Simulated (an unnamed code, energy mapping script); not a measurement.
# EuAl2Ga2: J from the energies of magnetic orders

Wanted: the magnetic order of EuAl2Ga2, its couplings and an estimate of its ordering temperature, by PBEsol+U (1.98 eV).

Method: PBEsol with U = 1.98 eV on Eu f, ortho-atomic projectors; plane waves, U on orthogonalised atomic orbitals unless named otherwise, collinear spin, no spin–orbit coupling, in the unnamed code.

## (1) The structure

Symmetry: I4/mmm, No. 139, tetragonal system. Conventional cell: a = 4.272 Å, b = 4.272 Å, c = 10.961 Å, α = 90.00°, β = 90.00°, γ = 90.00°. Nearest to Eu lie 8 Ga at 3.27 Å and 8 Al at 3.47 Å. Nearest to Al lie 4 Ga at 2.60 Å and 4 Al at 3.02 Å and 4 Eu at 3.47 Å. Ga has 1 Ga at 2.50 Å and 4 Al at 2.60 Å and 4 Eu at 3.27 Å nearest. Farther neighbours are not listed.

The cell comes from a database of computed structures, and need not be the one that the compound takes in experiment.

The U corrects the self-interaction that lets semilocal functionals spread d and f electrons too far. Its value here is typed, not computed.

## (2) Which atoms carry moments

One run in the crystal's own cell, under PBEsol with U = 4.8 eV on Eu f, ortho-atomic projectors, shows which elements keep a moment. Transition or f elements with 0.3 μB or more enter the spin model; moments induced on other atoms do not.

Input file input.yaml:

```yaml
crystal:
  lattice:
    - [-2.136152074, 2.136152074, 5.480605518]
    - [2.136152074, -2.136152074, 5.480605518]
    - [2.136152074, 2.136152074, -5.480605518]
  atoms:
    - { symbol: Eu, position: [0.0, 0.0, 0.0], spin: 7.0 }
    - { symbol: Al, position: [0.75, 0.25, 0.5] }
    - { symbol: Al, position: [0.25, 0.75, 0.5] }
    - { symbol: Ga, position: [0.61412168, 0.61412168, 0.0] }
    - { symbol: Ga, position: [0.38587832, 0.38587832, 0.0] }
magnetization:
  spin_polarized: true
kpoints:
  mp_grid: { grid: [10, 10, 10] }
hamiltonian:
  xc: pbesol
  hubbard:
    sites: [{ species: Eu, l: f, u_eff: 4.8 }]
    projectors: ortho-atomic
scf:
  occupations: { method: fermi_dirac, width: 0.1 }
output:
  eigenvalues: true
```

The run is started by

```
$ dft run input.yaml --threads 4 --pin off --max-ram 8192MiB --backend cpu --events-out ev --progress --plain --runs-dir out
```

Numbers of over 12 decimals in the logs are rounded to 6 here.

What it wrote:

```text
basis.fft_grid_basis auto: the FFT boxes are laid along the combinations [[1, 0, 1], [0, 1, 1], [0, 0, 1]] of the cell's own vectors, 4.272, 4.272 and 6.258 Å long. The dense box has 30×30×45 points. Along the cell's own vectors, as sized, it would have 45×45×45, 2.25 times as many. Of the 16 symmetry operations that the crystal satisfies within crystal.symmetry.tolerance (time reversal apart; of a slab, those that k [...]
Engine: dft, aarch64-unknown-linux-gnu
Pseudopotentials: kind: paw
Pseudopotential: Eu, paw, valence charge 17, recommended cutoff 420 eV (normal), Eu.paw
Pseudopotential: Al, paw, valence charge 3, recommended cutoff 420 eV (normal), Al.paw
Pseudopotential: Ga, paw, valence charge 13, recommended cutoff 420 eV (normal), Ga.paw
Functional definition: PBEsol
  exchange = pbesol_x
  correlation = pbesol_c
Crystal: 5 atoms, lattice volume = 100.035 Å³
Basis set: ecut = 420 eV, 1971 PW (Γ), FFT grids on a1+a3, a2+a3, a3
Bands: 38, of which v1, the nominal top of the filled ones, is band 25 counted from 1 (24 counted from 0)
Symmetry: 16 space group operations
Space group: I4/mmm (ITA 139), of the structure as read, at distance tolerance 4.6e-5 Å
Magnetic group: BNS 139.531 (UNI 1191), of the structure as read, at distance tolerance 4.6e-5 Å
k-points: 102 of 1000
Non-local potential: Eu, projectors of the file, l = 0: 3, l = 1: 2, l = 2: 2, l = 3: 3
Non-local potential: Al, projectors of the file, l = 0: 2, l = 1: 2, l = 2: 1
Non-local potential: Ga, projectors of the file, l = 0: 2, l = 1: 2, l = 2: 3, l = 3: 1
PAW form: soft (Blöchl's): semilocal exchange-correlation on the pseudo side does not see the compensation charge
PAW frozen core: Eu, regenerated for the run's functional, and the local potential with it (the file was generated under x = pbe(κ = 0.804, μ = 0.219515), c = pbe(β = 0.066725))
PAW frozen core: Al, regenerated for the run's functional, and the local potential with it (the file was generated under x = pbe(κ = 0.804, μ = 0.219515), c = pbe(β = 0.066725))
PAW frozen core: Ga, regenerated for the run's functional, and the local potential with it (the file was generated under x = pbe(κ = 0.804, μ = 0.219515), c = pbe(β = 0.066725))
PAW one-centre angular grid: Eu, 590 points (default); XC on 64 Gauss nodes
PAW one-centre angular grid: Al, 110 points (default); XC on 64 Gauss nodes
PAW one-centre angular grid: Ga, 590 points (default); XC on 64 Gauss nodes
Initial density: superposition of atomic densities (chi_scale 0.1, normalization cell, long waves kept (reshape's long-wave potential 0.00 eV rms))
Initial wavefunctions: pseudopotential atomic-orbital guess
Functional: x = pbesol(κ = 0.804, μ = 0.123457), c = pbesol(β = 0.046)
[...]
SCF iter   3: F=—  HF=-17201.847732 eV  |F-HF|=—  |Δ(HF+E_count)|=   1.01e-4  Δρ=9.37e-5 (↑9.37e-5 ↓8.08e-5)  dr2=1.37e-4  dr2_m=8.90e-8  M=7.075 μB ∫|m|=7.223 μB  β_m=0.32  ethr=4.26e-8  ⟨swp⟩=2.0  Hψ=13386  notcnv=0
SCF iter   4: F=—  HF=-17201.847714 eV  |F-HF|=—  |Δ(HF+E_count)|=   1.78e-5  Δρ=6.11e-5 (↑6.11e-5 ↓6.03e-5)  dr2=6.48e-5  dr2_m=4.67e-7  M=7.075 μB ∫|m|=7.222 μB  β_m=0.63  ethr=4.26e-8  ⟨swp⟩=1.8  Hψ=9689  notcnv=0
SCF iter   5: F=—  HF=-17201.847697 eV  |F-HF|=—  |Δ(HF+E_count)|=   1.77e-5  Δρ=3.21e-5 (↑3.21e-5 ↓1.42e-5)  dr2=1.77e-6  dr2_m=2.02e-7  M=7.074 μB ∫|m|=7.222 μB  β_m=0.81  ethr=4.26e-8  ⟨swp⟩=2.0  Hψ=9943  notcnv=0
SCF iter   6: F=—  HF=-17201.847697 eV  |F-HF|=—  |Δ(HF+E_count)|=   2.33e-7  Δρ=1.15e-5 (↑1.15e-5 ↓1.11e-5)  dr2=2.87e-7  dr2_m=7.62e-9  M=7.074 μB ∫|m|=7.222 μB  β_m=0.64  ethr=3.61e-9  ⟨swp⟩=2.0  Hψ=12638  notcnv=0
SCF iter   7: F=-17201.847696 eV  HF=-17201.847697 eV  |F-HF|=1.11e-8  |Δ(HF+E_count)|=   3.45e-7  Δρ=3.45e-6 (↑3.45e-6 ↓2.68e-6)  dr2=2.80e-8  dr2_m=4.81e-9  M=7.074 μB ∫|m|=7.222 μB  ethr=2.04e-10  ⟨swp⟩=5.6  Hψ=28245  notcnv=0
SCF 1 converged in 7 iterations: F = -17201.847696 eV  dr2 = 2.80e-8
[...]
SCF converged after 15 iterations (8 of them in the search for the orbital order of the open f shells)
Magnetization: 7.0742 μB (28.0371 up, 20.9629 down)
Absolute magnetization: 7.2221 μB (∫|ρ↑−ρ↓|, with the PAW one-centre terms)
Spin contamination: 0.0689 ħ² per cell (⟨S²⟩ above its minimum at these occupations)
Per-site moments (μB) at R_I (Å): [(6.908342, 1.348760), (-0.011297, 1.074199), (-0.011297, 1.074199), (-0.00850498, 1.032002), (-0.00850498, 1.032002)]
Free energy (F): -17201.847696 eV
Harris-Foulkes:  -17201.847697 eV  (|F-HF|=1.11e-8)
Internal energy: -17201.793166 eV  (E = F + TS)
E sigma→0 (E₀):  -17201.820431 eV
Entropy (-TS):   -0.054530 eV (-10.906 meV/atom)
Fermi energy:    10.201736 eV
--- Per-component energies (eV) ---
  E_band       = -57.883085
  E_kinetic    = 630.915259
  E_local      = -6236.639139  (includes V_loc(G=0)·N_el)
  E_nonlocal   = 1346.852911
  E_hartree    = 2821.257530
  E_xc         = -393.857095
  E_vxc        = -379.581486  (∫ρ·V_xc dr)
  E_hubbard    = 0.232762  (on-site DFT+U / exact-exchange correction)
  E_vhub       = -16.147196  (the Hubbard potential's part of the band-sum identity)
  E_paw        = -11091.734939  (= ΣΔE_a)
  E_vpaw       = -1045.797452  (= ΣTr[D̂ρ^β])
  E_aug_tail   = -0.000229  (compensation charges beyond the density's cutoff)
  E_ewald      = -4281.171291
  E_core_change = 2.351065  (= ΣΔE_core)
  E_smearing   = -0.054530  (= −TS)
  E_closure    = -0.000000  (closes the sum)
  Σ components = -17201.847696   (vs F -17201.847696, Δ=0.00e0)
--- Band table (eV; the first three rows and the last of 204) ---
  k-point 0 ↑: bands = [... 21 lower, 8.4829, 8.5939, 8.5939, 8.6149, 8.6556, 9.7510, 9.8469, 10.7005, ... 9 higher]
  k-point 1 ↑: bands = [... 21 lower, 8.5346, 8.5876, 8.5959, 8.6146, 8.6673, 9.1878, 9.7717, 10.7332, ... 9 higher]
  k-point 2 ↑: bands = [... 21 lower, 8.5754, 8.5977, 8.6013, 8.6088, 8.6647, 8.6690, 8.8644, 12.1054, ... 9 higher]
  k-point 101 ↓: bands = [... 21 lower, 11.0693, 11.0693, 11.3314, 12.9723, 13.3106, 14.4396, 14.4396, 14.4926, ... 9 higher]
Occupation matrices written to <dir>
```

Elapsed: 37 s, on 4 threads of Arm Neoverse V1, shared host; peak memory 0.91 GiB.

In the SCF lines HF is the Harris–Foulkes energy and dr2 the Hartree energy of the density residual, in eV; the loop may stop once dr2 is under the threshold and the program's other checks hold. Hψ counts applications of the Hamiltonian.

Spin moment in the sphere by atom:

```
atom  spin moment in the sphere (μB)
 Eu1                            6.91
 Al2                           -0.01
 Al3                           -0.01
 Ga4                           -0.01
 Ga5                           -0.01
```

The run ends ferromagnetic; Eu carries the moments.

## (3) A run to fix the orbital filling

A corrected shell can settle in several orbital fillings. One parallel run, with an occupation width a fifth wider than the orders use, therefore is to supply the occupation matrices. All orders start from them.

input.yaml, the sections that differ from step 2:

```yaml
kpoints:
  mp_grid: { grid: [9, 9, 9] }
hamiltonian:
  xc: pbesol
  hubbard:
    sites: [{ species: Eu, l: f, u_eff: 1.98 }]
    projectors: ortho-atomic
scf:
  occupations: { method: fermi_dirac, width: 0.12 }
# crystal, magnetization, output: as in step 2
```

What it wrote:

```text
[...]
Crystal: 5 atoms, lattice volume = 100.035 Å³
Basis set: ecut = 420 eV, 1971 PW (Γ), FFT grids on a1+a3, a2+a3, a3
Bands: 34, of which v1, the nominal top of the filled ones, is band 25 counted from 1 (24 counted from 0)
Symmetry: 16 space group operations
[...]
k-points: 75 of 729
[...]
Starting moments: Σ|m| = 7 μB on 1 of 5 sites
[...]
SCF iter   1: F=—  HF=-17200.270561 eV  |F-HF|=—  |Δ(HF+E_count)|=         —  Δρ=2.02e-1 (↑2.02e-1 ↓1.55e-1)  dr2=2.96e0  dr2_m=2.89e1  M=7.373 μB ∫|m|=7.549 μB  β_m=1.00  ethr=3.10e-3  ⟨swp⟩=6.3  Hψ=23206  notcnv=0
[...]
SCF iter  11: F=—  HF=-17202.028013 eV  |F-HF|=—  |Δ(HF+E_count)|=   1.72e-2  Δρ=3.53e-4 (↑3.53e-4 ↓1.62e-4)  dr2=2.33e-4  dr2_m=1.39e-5  M=7.022 μB ∫|m|=7.171 μB  β_m=0.30  ethr=3.49e-8  ⟨swp⟩=3.1  Hψ=9699  notcnv=0  defer=277
[...]
spin-set hold released at iteration 11 (site moments contracting): the magnetisation degrees of freedom join the quasi-Newton model from the next iteration; the mixer history was flushed
SCF iter  12: F=—  HF=-17202.036309 eV  |F-HF|=—  |Δ(HF+E_count)|=   8.30e-3  Δρ=2.06e-4 (↑1.13e-4 ↓2.06e-4)  dr2=1.91e-5  dr2_m=2.10e-5  M=7.020 μB ∫|m|=7.169 μB  β_m=0.60  ethr=3.49e-8  ⟨swp⟩=2.5  Hψ=8948  notcnv=0  defer=277
[...]
SCF iter  20: F=-17202.044721 eV  HF=-17202.044721 eV  |F-HF|=5.45e-9  |Δ(HF+E_count)|=   5.86e-8  Δρ=1.46e-6 (↑1.46e-6 ↓5.14e-7)  dr2=7.13e-9  dr2_m=3.96e-10  M=7.020 μB ∫|m|=7.168 μB  ethr=2.80e-11  ⟨swp⟩=1.4  Hψ=14704  notcnv=0
SCF 1 converged in 20 iterations: F = -17202.044721 eV  dr2 = 7.13e-9
[...]
SCF converged after 20 iterations
an eigenvalue changed by more than its tolerance at an iteration that met the thresholds in force, so the SCF went on 2 times, its first undamped step at iteration 18: the last check found none over its tolerance
Magnetization: 7.0195 μB (28.0098 up, 20.9902 down)
Absolute magnetization: 7.1686 μB (∫|ρ↑−ρ↓|, with the PAW one-centre terms)
[...]
Per-site moments (μB) at R_I (Å): [(6.832564, 1.348760), (-0.011064, 1.074199), (-0.011064, 1.074199), (-0.00757556, 1.032002), (-0.00757556, 1.032002)]
Free energy (F): -17202.044721 eV
[...]
Internal energy: -17201.950680 eV  (E = F + TS)
E sigma→0 (E₀):  -17201.997700 eV
Entropy (-TS):   -0.094042 eV (-18.808 meV/atom)
Fermi energy:    10.223247 eV
[...]
--- Band table (eV; the first three rows and the last of 150) ---
  k-point 0 ↑: bands = [... 21 lower, 9.2139, 9.3831, 9.3831, 9.3994, 9.4620, 9.7026, 10.0570, 10.7062, ... 5 higher]
  k-point 1 ↑: bands = [... 21 lower, 9.2889, 9.3623, 9.3828, 9.3998, 9.4267, 9.4649, 9.8658, 10.9546, ... 5 higher]
  k-point 2 ↑: bands = [... 21 lower, 9.3619, 9.3687, 9.3875, 9.3908, 9.3928, 9.4605, 9.4876, 11.8295, ... 5 higher]
  k-point 74 ↓: bands = [... 21 lower, 10.4756, 11.1310, 11.6930, 12.8282, 13.4149, 13.4806, 13.8688, 14.0589, ... 5 higher]
Occupation matrices written to <dir>
```

Elapsed: 22 s, on 4 threads; peak memory 0.77 GiB; 82 s of CPU time.

This step gave:

```
final state                       : ferromagnetic
electrons in the corrected shells : 6.850 e
largest moment                    : 6.833 μB
```

## (4) Parallel start in cell A (10 atoms)

Each cell gets its own parallel run on the same mesh, so that most of the mesh error cancels in the differences.

Input file input.yaml:

```yaml
crystal:
  lattice:
    - [4.272304148, 0.0, 0.0]
    - [-2.136152074, 2.136152074, 5.480605518]
    - [0.0, -8.544608296, 0.0]
  atoms:
    - { symbol: Eu, position: [0.0, 0.0, 0.5], spin: 7.0 }
    - { symbol: Eu, position: [0.0, 0.0, 0.0], spin: 7.0 }
    - { symbol: Al, position: [0.25, 0.5, 0.375] }
    - { symbol: Al, position: [0.25, 0.5, 0.875] }
    - { symbol: Al, position: [0.75, 0.5, 0.625] }
    - { symbol: Al, position: [0.75, 0.5, 0.125] }
    - { symbol: Ga, position: [0.61412168, 0.22824336, 0.80706084] }
    - { symbol: Ga, position: [0.61412168, 0.22824336, 0.30706084] }
    - { symbol: Ga, position: [0.38587832, 0.77175664, 0.69293916] }
    - { symbol: Ga, position: [0.38587832, 0.77175664, 0.19293916] }
magnetization:
  spin_polarized: true
kpoints:
  mp_grid: { grid: [7, 7, 4] }
hamiltonian:
  xc: pbesol
  hubbard:
    sites:
      - { species: Eu, l: f, u_eff: 1.98 }
      - { site: 0, l: f, u_eff: 1.98, starting_ns: [{ spin: up, occupation_matrix: eu1_major }, { spin: down, occupation_matrix: eu1_minor }] }
      - { site: 1, l: f, u_eff: 1.98, starting_ns: [{ spin: up, occupation_matrix: eu1_major }, { spin: down, occupation_matrix: eu1_minor }] }
    projectors: ortho-atomic
    occupation_matrices:
      eu1_major:
        matrix:
          - [0.982, 0.0, 0.0, 0.0, 0.0, 0.0, 0.0]
          - [0.0, 0.982, 0.0, 0.0, 0.0, 0.0, 0.0]
          - [0.0, 0.0, 0.982, 0.0, 0.0, 0.0, 0.0]
          - [0.0, 0.0, 0.0, 0.98, 0.0, 0.0, 0.0]
          - [0.0, 0.0, 0.0, 0.0, 0.952, 0.0, 0.0]
          - [0.0, 0.0, 0.0, 0.0, 0.0, 0.979, 0.0]
          - [0.0, 0.0, 0.0, 0.0, 0.0, 0.0, 0.979]
      eu1_minor:
        matrix:
          - [0.002, 0.0, 0.0, 0.0, 0.0, 0.0, 0.0]
          - [0.0, 0.002, 0.0, 0.0, 0.0, 0.001, 0.0]
          - [0.0, 0.0, 0.002, 0.0, 0.0, 0.0, -0.001]
          - [0.0, 0.0, 0.0, 0.002, 0.0, 0.0, 0.0]
          - [0.0, 0.0, 0.0, 0.0, 0.004, 0.0, 0.0]
          - [0.0, 0.001, 0.0, 0.0, 0.0, 0.002, 0.0]
          - [0.0, 0.0, -0.001, 0.0, 0.0, 0.0, 0.002]
scf:
  occupations: { method: fermi_dirac, width: 0.1 }
output:
  eigenvalues: true
  write_density: true
  write_potential: true
  elf: true
  volumetric_format: npy
```

What it wrote:

```text
[...]
Crystal: 10 atoms, lattice volume = 200.070 Å³
Basis set: ecut = 420 eV, 3925 PW (Γ)
Bands: 68, of which v1, the nominal top of the filled ones, is band 49 counted from 1 (48 counted from 0)
Symmetry: 8 space group operations
[...]
k-points: 60 of 196
[...]
Starting moments: Σ|m| = 14 μB on 2 of 10 sites
[...]
SCF iter   1: F=—  HF=-34400.545713 eV  |F-HF|=—  |Δ(HF+E_count)|=         —  Δρ=2.02e-1 (↑2.02e-1 ↓1.55e-1)  dr2=5.92e0  dr2_m=5.78e1  M=14.742 μB ∫|m|=15.090 μB  β_m=1.00  ethr=3.10e-3  ⟨swp⟩=6.6  Hψ=36083  notcnv=0  defer=1
[...]
SCF iter  17: F=-34404.079606 eV  HF=-34404.079606 eV  |F-HF|=7.20e-9  |Δ(HF+E_count)|=   1.98e-7  Δρ=2.06e-6 (↑2.05e-6 ↓2.06e-6)  dr2=1.10e-8  dr2_m=4.28e-9  M=14.013 μB ∫|m|=14.337 μB  ethr=1.02e-10  ⟨swp⟩=10.8  Hψ=40151  notcnv=0
SCF 1 converged in 17 iterations: F = -34404.079606 eV  dr2 = 1.10e-8
[...]
SCF converged after 17 iterations
Magnetization: 14.0126 μB (56.0063 up, 41.9937 down)
Absolute magnetization: 14.3378 μB (∫|ρ↑−ρ↓|, with the PAW one-centre terms)
[...]
Per-site moments (μB) at R_I (Å): [(6.833655, 1.348760), (6.833655, 1.348760), (-0.012473, 1.074199), (-0.012473, 1.074199), (-0.012473, 1.074199), (-0.012473, 1.074199), (-0.00878411, 1.032002), (-0.00878411, 1.032002), (-0.00878411, 1.032002), (-0.00878411, 1.032002)]
Free energy (F): -34404.079606 eV
[...]
Internal energy: -34403.960020 eV  (E = F + TS)
E sigma→0 (E₀):  -34404.019813 eV
Entropy (-TS):   -0.119585 eV (-11.959 meV/atom)
Fermi energy:    10.220295 eV
[...]
--- Specified on-site occupations, and those of the state reported ---
  electrons in the specified blocks: 13.7040 specified, 13.7067 found
  site 1 (l=f) ↑: largest change of an orbital's occupation 0.0013; electrons 6.8360 specified, 6.8385 found; spectral distance 0.0016
[...]
site 1 (l=f) ↓: largest change of an orbital's occupation 0.0007; electrons 0.0160 specified, 0.0149 found; spectral distance 0.0010
[...]
--- Band table (eV; the first three rows and the last of 120) ---
  k-point 0 ↑: bands = [... 45 lower, 9.3976, 9.3976, 9.4016, 9.4132, 9.4364, 9.4636, 9.4777, 9.7026, ... 15 higher]
  k-point 1 ↑: bands = [... 45 lower, 9.3842, 9.4001, 9.4040, 9.4107, 9.4148, 9.4508, 9.4661, 9.4832, ... 15 higher]
  k-point 2 ↑: bands = [... 45 lower, 9.3531, 9.4004, 9.4004, 9.4045, 9.4045, 9.4319, 9.4319, 9.5076, ... 15 higher]
  k-point 59 ↓: bands = [... 45 lower, 11.9026, 12.3124, 12.9205, 13.0796, 13.6542, 13.6989, 14.2341, 14.8016, ... 15 higher]
Occupation matrices written to <dir>
```

Run time: 62 s. Hardware: 4 threads; peak memory 1.7 GiB; 3.8 min of CPU time.

Spin moment in the sphere by atom:

```
atom  spin moment in the sphere (μB)
 Eu1                            6.83
 Eu2                            6.83
 Al3                           -0.01
 Al4                           -0.01
 Al5                           -0.01
 Al6                           -0.01
 Ga7                           -0.01
 Ga8                           -0.01
 Ga9                           -0.01
Ga10                           -0.01
```

The run ends ferromagnetic.

Spin density in the ac plane at fractional y = 0.500, with atoms of Al within 0.2 Å of it.

Values in units of 1e-3 e/Å³, 24 rows by 14 columns, each cell a mean:
```
-1.3 -1.8 -1.7 -1.4 -1.5 -1.8 -1.7 -1.0 -0.2  0.5  0.9  0.8  0.3 -0.4
-1.1 -1.7 -1.5 -1.1 -1.2 -1.7 -1.6 -0.5  0.8  1.8  2.3  2.2  1.4  0.4
-0.7 -1.3 -1.1 -0.9 -0.9 -1.2 -1.2 -0.1  1.3  2.4  2.9  2.8  2.0  0.9
-0.8 -1.5 -1.3 -1.0 -1.0 -1.4 -1.4 -0.2  1.1  2.2  2.7  2.6  1.8  0.7
-1.2 -1.9 -1.8 -1.4 -1.5 -1.9 -1.7 -0.7  0.3  1.2  1.6  1.5  0.9  0.0
-1.2 -1.3 -1.1 -0.8 -0.9 -1.2 -1.3 -1.1 -0.8 -0.5 -0.2 -0.2 -0.6 -0.9
-0.9 -0.2  0.5  0.9  0.8  0.3 -0.4 -1.2 -1.7 -1.6 -1.3 -1.4 -1.7 -1.6
-0.4  0.8  1.8  2.3  2.2  1.4  0.4 -1.0 -1.7 -1.5 -1.1 -1.2 -1.7 -1.6
-0.1  1.3  2.4  3.0  2.9  2.1  0.9 -0.7 -1.3 -1.1 -0.9 -0.9 -1.2 -1.2
-0.2  1.1  2.2  2.7  2.6  1.8  0.7 -0.9 -1.5 -1.3 -1.0 -1.0 -1.4 -1.4
-0.8  0.2  1.1  1.5  1.4  0.8 -0.1 -1.3 -1.9 -1.8 -1.4 -1.5 -1.9 -1.8
-1.2 -0.9 -0.4 -0.1 -0.2 -0.6 -1.0 -1.3 -1.3 -1.1 -0.8 -0.9 -1.2 -1.3
-1.3 -1.8 -1.6 -1.3 -1.4 -1.8 -1.7 -1.0 -0.3  0.5  0.8  0.8  0.2 -0.5
-1.1 -1.8 -1.6 -1.1 -1.2 -1.7 -1.7 -0.5  0.7  1.8  2.3  2.2  1.4  0.4
-0.7 -1.3 -1.1 -0.9 -0.9 -1.2 -1.2 -0.1  1.3  2.5  3.0  2.9  2.1  0.9
-0.8 -1.5 -1.3 -1.0 -1.0 -1.4 -1.4 -0.2  1.1  2.2  2.7  2.6  1.8  0.7
-1.2 -1.8 -1.7 -1.3 -1.4 -1.9 -1.7 -0.7  0.3  1.1  1.5  1.5  0.8  0.0
-1.2 -1.3 -1.1 -0.8 -0.9 -1.2 -1.3 -1.1 -0.8 -0.4 -0.1 -0.2 -0.6 -0.9
-0.9 -0.2  0.5  0.8  0.7  0.2 -0.4 -1.2 -1.7 -1.6 -1.3 -1.4 -1.7 -1.6
-0.4  0.8  1.8  2.3  2.2  1.5  0.4 -1.0 -1.7 -1.5 -1.1 -1.2 -1.7 -1.6
-0.1  1.3  2.4  3.0  2.9  2.1  0.9 -0.7 -1.3 -1.1 -0.9 -0.9 -1.2 -1.2
-0.2  1.1  2.2  2.7  2.6  1.8  0.7 -0.9 -1.5 -1.3 -1.0 -1.1 -1.4 -1.4
-0.8  0.2  1.1  1.6  1.5  0.8 -0.1 -1.2 -1.9 -1.8 -1.3 -1.4 -1.9 -1.8
-1.2 -0.8 -0.4 -0.1 -0.2 -0.6 -1.0 -1.3 -1.4 -1.2 -0.9 -1.0 -1.3 -1.4
```
Columns run along a (4.3 Å), rows up along c (8.5 Å). Atoms in or near the plane, at fractional coordinates: Al at (0.25, 0.38), Al at (0.25, 0.88), Al at (0.75, 0.62), Al at (0.75, 0.12).

ELF in the ac plane at fractional y = 0.500, with atoms of Al within 0.2 Å of it. It is the smooth field of the valence electrons, not physical close to the nuclei.

Ten even steps from '0' (0.06) to '9' (0.56), each cell a mean:
```
99766899888888
97100389766678
94021069755568
95010179765568
99522699877778
99999999999999
98888889975689
97666789710038
97555689402106
97655689500017
98777789952369
99999999998999
99766899888888
97100389766678
94022069754568
95010179765568
98523699877778
99989999999999
98888889986699
97656789710038
97555689402106
97655689501017
98777789842269
99999999999999
```
Columns run along a (4.3 Å), rows up along c (8.5 Å). Atoms in or near the plane, at fractional coordinates: Al at (0.25, 0.38), Al at (0.25, 0.88), Al at (0.75, 0.62), Al at (0.75, 0.12).

[end of part 1 of 3]

[Logs and program files are shortened in this print: banners, set-up blocks, solver, clock and traceback lines can be left out without a mark of their own.]

[Logs are printed without paths, hosts, clocks, repeated set-up lines and the standing remarks that a program may print on its own settings, such as how far it seeks lower states.]

[Hosts, paths, dates, database ids (printed as entryN), source tags and the programs' standing remarks are cut or masked in the printed files.]

[Where a cell is said to come from a database of computed structures, the database is the Materials Project.]
